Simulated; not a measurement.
**Generalised stacking fault on (112) of a Nb-Li solid solution (54 atoms): cheaper and dearer calculations compared**

Aim: see how far forces, energy and pressure of generalised stacking fault on (112) of a Nb-Li solid solution (54 atoms) move when the settings change, and what each change costs. A setting counts as converged where the r.m.s. difference of forces stays under 1 % of the r.m.s. force.

Method: Kohn-Sham DFT, PBE, PAW (set soft_2), plane waves.

Report form: the programs' logs are mostly left out.

### Step 1. Starting point

The cell holds 54 atoms: 30 Nb and 24 Li. Its edges and angles: a = 8.820 Å, b = 4.801 Å, c = 25.266 Å, α = 90.0°, β = 84.4°, γ = 90.0°. It derives from Nb and Li. Bcc Nb lattice (a = 3.3949 Å, the value set for the mixture), cell with z along [112], 3 x 1 x 3 periods; the third cell vector is tilted by 0.833 of 1/2<111> (its sense, twinning or antitwinning, isn't checked) and lengthened by 0.2 Å, so the cell holds one fault; displaced by a Gaussian of 0.01 Å; 24 of 54 Nb sites given to Li at random (lattice constant by Vegard's rule between Nb and Li).

What the set-up can't give: The cell is under 6 Å thick along one periodic direction, so every atom has periodic images of itself close by, which move with it. The host structure and its lattice constant were typed by rule, without a check against the phase diagram.

### Step 2. Plane-wave single point

The first run fixes the reference, at a cutoff of 420 eV.

Input file input.yaml:

```yaml
crystal:
  lattice:
    - [8.82021, 0.0, 0.0]
    - [0.0, 4.80111, 0.0]
    - [2.45008, 0.0, 25.14732]
  atoms:
    - { symbol: Nb, position: [0.39265, 0.99947, 0.99218] }
    - { symbol: Nb, position: [0.05675, 0.00111, 0.99115] }
    - { symbol: Li, position: [0.7256, 0.00176, 0.9917] }
    - { symbol: Nb, position: [0.7638, 0.49721, 0.05379] }
    - { symbol: Nb, position: [0.42992, 0.50134, 0.05439] }
    - { symbol: Li, position: [0.09664, 0.50079, 0.05474] }
    - { symbol: Li, position: [0.85772, 0.00146, 0.10948] }
    - { symbol: Li, position: [0.52366, 0.00013, 0.11046] }
[... 42 atom lines left out ...]
    - { symbol: Nb, position: [0.86435, 0.00062, 0.88076] }
    - { symbol: Nb, position: [0.6287, 0.49809, 0.93645] }
    - { symbol: Li, position: [0.29449, 0.50147, 0.93643] }
    - { symbol: Li, position: [0.96203, 0.50072, 0.93671] }
kpoints:
  mp_grid: { grid: [2, 4, 1] }
hamiltonian:
  xc: pbe
scf:
  occupations: { method: fermi_dirac, width: 0.1 }
output:
  forces: true
  stress: true
  populations: true
  dos:
    method: { smearing: { sigma: 0.08 } }
    de: 0.1
    projected: { site_lists: { Li: [Li], Nb: [Nb] } }
  eigenvalues: true
  bader: true
  write_density: true
  write_potential: true
  volumetric_format: npy
```

The run is started by

```bash
$ dft run input.yaml --threads 4 --pin off --max-ram 8192MiB --backend cpu --events-out ev --progress --plain --runs-dir out
```

It took 3.9 min on 4 threads of Intel Xeon Platinum 8259CL at 2.50GHz (Skylake/Cascade Lake), shared host; peak memory 4.6 GiB; 15 min of CPU time.

Read from the output:

```yaml
free_energy: -141453.0972 eV
free_energy_per_atom: -2619.5018 eV/atom
scf_cycles: 9
pressure: -10.26 GPa
r_m_s_force_component: 0.4759 eV/Å
longest_force: 2.407 eV/Å
fermi_energy: 9.209 eV
levels_partly_filled_by_over_2_per_cent: 145
spilling_of_the_projection: 0.008376
```

The r.m.s. force component of 0.48 eV/Å and the pressure of -10 GPa set the scale for the differences below.

### Step 3. Cutoff 250 eV

The basis is cut, and this run measures the price in accuracy. It goes from 420 to 250 eV.

input.yaml, the sections that differ from step 2:

```yaml
output:
  forces: true
  stress: true
  populations: intrinsic
  dos:
    method: { smearing: { sigma: 0.1 } }
    de: 0.1
    projected: { site_lists: { Li: [Li], Nb: [Nb] } }
  eigenvalues: true
basis:
  ecutwfc: "250 eV"
# crystal, kpoints, hamiltonian, scf: as in step 2
```

It took 31 s on 4 threads; peak memory 2.5 GiB; 1.9 min of CPU time.

The program notes that the cutoff lies under the one recommended for these potentials.

Forces differ from the reference by 20 meV/Å r.m.s., 4.1 % of their size, over a tolerance of 1 %; the energy by +195 meV/atom and the pressure by -0.18 GPa. The setting is coarser than the default on purpose.

### Step 4. Spin polarised

Spin is switched on, but no starting moments are typed.

input.yaml, the sections that differ from step 3:

```yaml
scf:
  occupations: { method: fermi_dirac, width: 0.1 }
  lower_state_search: "off"
output:
  forces: true
  stress: true
  populations: true
  dos:
    method: { smearing: { sigma: 0.08 } }
    de: 0.1
    projected: { site_lists: { Li: [Li], Nb: [Nb] } }
  eigenvalues: true
magnetization:
  spin_polarized: true
# crystal, kpoints, hamiltonian: as in step 3
# basis: removed
```

It took 6.2 min on 4 threads; peak memory 6.6 GiB.

The program notes that spin was on with no starting moments and the stability of the SCF solution was not settled.

Keys that differ from the reference: magnetization.spin_polarized = true and scf.lower_state_search = "off".

Forces differ from the reference by 0.015 meV/Å r.m.s., 0.0032 % of their size. It took 6.2 min and 46 cycles; the reference's time can't be set against it, since the two runs asked for unlike analyses. The run ended on the unpolarised solution; from a start without moments that doesn't show that none is preferred.

Numbers from this run:

```
free energy                             : -141453.0972 eV
free energy per atom                    : -2619.5018 eV/atom
SCF cycles                              : 46
pressure                                : -10.26 GPa
r.m.s. force component                  : 0.4759 eV/Å
longest force                           : 2.407 eV/Å
Fermi energy                            : 9.209 eV
levels partly filled by over 2 per cent : 290
spilling of the projection              : 0.008376
```

Length of the force by element:

```
element  coordination  atoms  mean length of the force (eV/Å)  spread   least   most
     Li           all     24                            0.218  0.0903  0.0842  0.434
     Nb           all     30                            0.856   0.667   0.122   2.41
```

States in the cell by windows of 1 eV, zero at the Fermi level; the larger projections on atomic orbitals stand beside the total:

```
from (eV)  to (eV)  total up  total down  Nb d  Nb s  Li s
      -18       -6       0.0         0.0   0.0   0.0   0.0
       -6       -5       0.1         0.1   0.0   0.2   0.0
       -5       -4       1.8         1.8   0.1   2.8   0.7
       -4       -3       4.8         4.8   1.4   6.0   2.1
       -3       -2      17.1        17.1  21.2   8.3   4.1
       -2       -1      28.9        28.9  47.6   4.3   4.6
       -1        0      34.5        34.5  59.0   3.3   3.7
        0        1      27.3        27.3  43.5   2.9   3.0
        1        2      21.2        21.2  34.4   1.9   1.6
```

The curve was stored every 0.10 eV, coarse against its broadening of 0.08 eV, so these counts are rough.

The stored curve holds about 174 of the 462 electrons; the rest, give or take the few that broadening carries across the Fermi level, lie in deeper levels below its range.

The levels nearest the highest filled one (over half full), pooled over k-points and spins:

```
level less the highest filled one (eV)  occupation
                               -0.0048       0.522
                               -0.0048       0.522
                               -0.0025       0.517
                               -0.0025       0.517
                                     0        0.51
                                     0        0.51
                                0.0117       0.481
                                0.0117       0.481
                                0.0155       0.472
                                0.0155       0.472
                                0.0174       0.467
                                0.0174       0.467
```

### Step 5. Accuracy high

The program's preset is set to high. The cutoff stays at 420 eV, so this doesn't test the plane-wave basis.

Changes to input.yaml since step 4:

```diff
@@ -13,3 +13,2 @@
   occupations: { method: fermi_dirac, width: 0.1 }
-  lower_state_search: "off"
 output:
@@ -23,3 +22,2 @@
   eigenvalues: true
-magnetization:
-  spin_polarized: true
+accuracy: high
```

Wall time 68 s (4 threads); peak memory 4.7 GiB; 4.3 min of CPU time.

Forces differ from the reference by 0.007 meV/Å r.m.s., 0.0015 % of their size, well within a tolerance of 1 %.

### Step 6. Support functions medium

The cell is solved in localised support functions. The level medium gives here a grid of 36×24×108 points and a radius of 4.04 Å.

This step: Kohn-Sham DFT, PBE, PAW (set soft_2), localised support functions (medium).

input.yaml, the sections that differ from step 5:

```yaml
scf:
  occupations: { method: fermi_dirac, width: 0.1 }
  eigensolver: { kind: { support_functions: { accuracy: medium } } }
  mixing: { beta: 0.2 }
  max_iter: 150
output:
  forces: true
  stress: true
# crystal, kpoints, hamiltonian: as in step 5
# accuracy: removed
```

The job ended after 2.7 min (4 threads; peak memory 2.1 GiB).

The program notes that the band table was not solved further than the SCF left it and it switched symmetry off.

Keys that differ from the reference: support_functions.accuracy = "medium", scf.max_iter = 150 and scf.mixing.beta = 0.2.

Forces differ from the reference by 0.93 meV/Å r.m.s., 0.20 % of their size, well within a tolerance of 1 %; the energy by -0.57 meV/atom.

### Step 7. Functional BLYP

BLYP pairs Becke exchange with LYP correlation, a common choice for molecules and liquids; it tends to underbind solids.

This step: Kohn-Sham DFT, BLYP, PAW (set soft_2), plane waves.

input.yaml, the sections that differ from step 6:

```yaml
hamiltonian:
  xc: blyp
scf:
  occupations: { method: fermi_dirac, width: 0.1 }
output:
  forces: true
  stress: true
  populations: intrinsic
  dos:
    method: { smearing: { sigma: 0.08 } }
    de: 0.1
    projected: { site_lists: { Li: [Li], Nb: [Nb] } }
  eigenvalues: true
# crystal, kpoints: as in step 6
```

Elapsed: 64 s, on 4 threads; peak memory 4.5 GiB; 4.1 min of CPU time.

Forces differ from the reference by 78 meV/Å r.m.s., 16 % of their size; the pressure by +2.5 GPa.

### Step 8. Cutoff 300 eV

The basis is cut, and this run measures the price in accuracy. It goes from 420 to 300 eV.

This step: Kohn-Sham DFT, PBE, PAW (set soft_2), plane waves.

input.yaml, the sections that differ from step 7:

```yaml
hamiltonian:
  xc: pbe
output:
  forces: true
  stress: true
  populations: true
  dos:
    method: { smearing: { sigma: 0.1 } }
    de: 0.1
    projected: { site_lists: { Li: [Li], Nb: [Nb] } }
  eigenvalues: true
basis:
  ecutwfc: "300 eV"
# crystal, kpoints, scf: as in step 7
```

Wall time 37 s (4 threads); peak memory 3 GiB.

Forces differ from the reference by 1.1 meV/Å r.m.s., 0.24 % of their size, well within a tolerance of 1 %; the energy by +19 meV/atom. The setting is coarser than the default on purpose.

### Step 9. Γ point alone

Dropping to Γ tests how far the cell itself samples the zone.

Changes to input.yaml since step 8:

```diff
@@ -8,3 +8,3 @@
 kpoints:
-  mp_grid: { grid: [2, 4, 1] }
+  mp_grid: { grid: [1, 1, 1] }
 hamiltonian:
@@ -22,3 +22 @@
   eigenvalues: true
-basis:
-  ecutwfc: "300 eV"
```

It took 8.6 s on 4 threads; peak memory 1.3 GiB; 31 s of CPU time.

Forces differ from the reference by 630 meV/Å r.m.s., 132 % of their size, far over a tolerance of 1 %; the energy by -204 meV/atom and the pressure by -2.1 GPa. The setting is coarser than the default on purpose.

### Step 10. All settings compared

Each row is set against the plane-wave reference (Kohn-Sham DFT, PBE, PAW (set soft_2), plane waves; r.m.s. force component 0.476 eV/Å). Energies are set beside the reference only for runs with its functional, potentials and electron count. The program adds a Pulay correction for the finite basis to its stress, so pressure follows the cutoff otherwise than in a code without one. Times are for 4 threads of Intel Xeon Platinum 8259CL at 2.50GHz (Skylake/Cascade Lake), shared host. The reference's time includes Bader charges, the DOS and grids, which some other runs skip.

```
                     run  Δ force, r.m.s. (meV/Å)  share of r.m.s. force (%)  Δ energy (meV/atom)  Δ pressure (GPa)  cycles     time  host memory (GiB)
               reference                        -                          -                    -                 -       9  3.9 min                4.6
           cutoff 250 eV                     19.7                       4.15                  195            -0.179       9     31 s                2.5
        spin polarised §                    0.015                     0.0032                    0                 0      46  6.2 min                6.6
           accuracy high                    0.007                     0.0015                    0                 0      11     68 s                4.7
support functions medium                     0.93                      0.196               -0.567            0.0152      18  2.7 min                2.1
         functional BLYP                     78.2                       16.4                    -              2.47      10     64 s                4.5
           cutoff 300 eV                     1.12                      0.236                 19.2           -0.0128       9     37 s                3.0
           Γ point alone                      630                        132                 -204             -2.10      10    8.6 s                1.3
```

§ No starting moments were typed, so this run doesn't test for magnetism.

### Step 11. The reference in detail

With the settings judged, the reference run is read for its physics.

Length of the force by element:

```
element  coordination  atoms  mean length of the force (eV/Å)  spread   least   most
     Li           all     24                            0.218  0.0903  0.0842  0.434
     Nb           all     30                            0.856   0.667   0.122   2.41
```

Bader charges by element:

```
element  coordination  atoms  mean Bader charge (e)  spread  least    most
     Li           all     24                  0.808  0.0061  0.792   0.819
     Nb           all     30                 -0.647   0.514  -1.96  0.0922
```

Density of states as counts of states in windows of 1 eV (from the Fermi level), total and the larger projections:

```
from (eV)  to (eV)  total  Nb d  Nb s  Li s
      -18       -6    0.0   0.0   0.0   0.0
       -6       -5    0.2   0.0   0.2   0.0
       -5       -4    3.6   0.1   2.8   0.7
       -4       -3    9.7   1.4   6.0   2.1
       -3       -2   34.2  21.2   8.3   4.1
       -2       -1   57.7  47.6   4.3   4.6
       -1        0   69.0  59.0   3.3   3.7
        0        1   54.5  43.5   2.9   3.0
```

The curve was stored every 0.10 eV, coarse against its broadening of 0.08 eV, so these counts are rough.

The stored curve holds about 174 of the 462 electrons; the rest, give or take the few that broadening carries across the Fermi level, lie in deeper levels below its range.

The levels nearest the highest filled one (over half full), pooled over k-points and spins:

```
level less the highest filled one (eV)  occupation
                               -0.0135        1.09
                               -0.0124        1.08
                               -0.0078        1.06
                               -0.0048        1.04
                               -0.0025        1.03
                                     0        1.02
                                0.0117       0.963
                                0.0155       0.944
                                0.0174       0.934
                                0.0213       0.915
                                  0.03       0.872
                                0.0317       0.863
```

(Part 1 of 2 ends here.)

[Logs are printed without paths, hosts, clocks, repeated set-up lines and the standing remarks that a program may print on its own settings, such as how far it seeks lower states.]

[Hosts, paths, dates, database ids (printed as entryN), source tags and the programs' standing remarks are cut or masked in the printed files.]
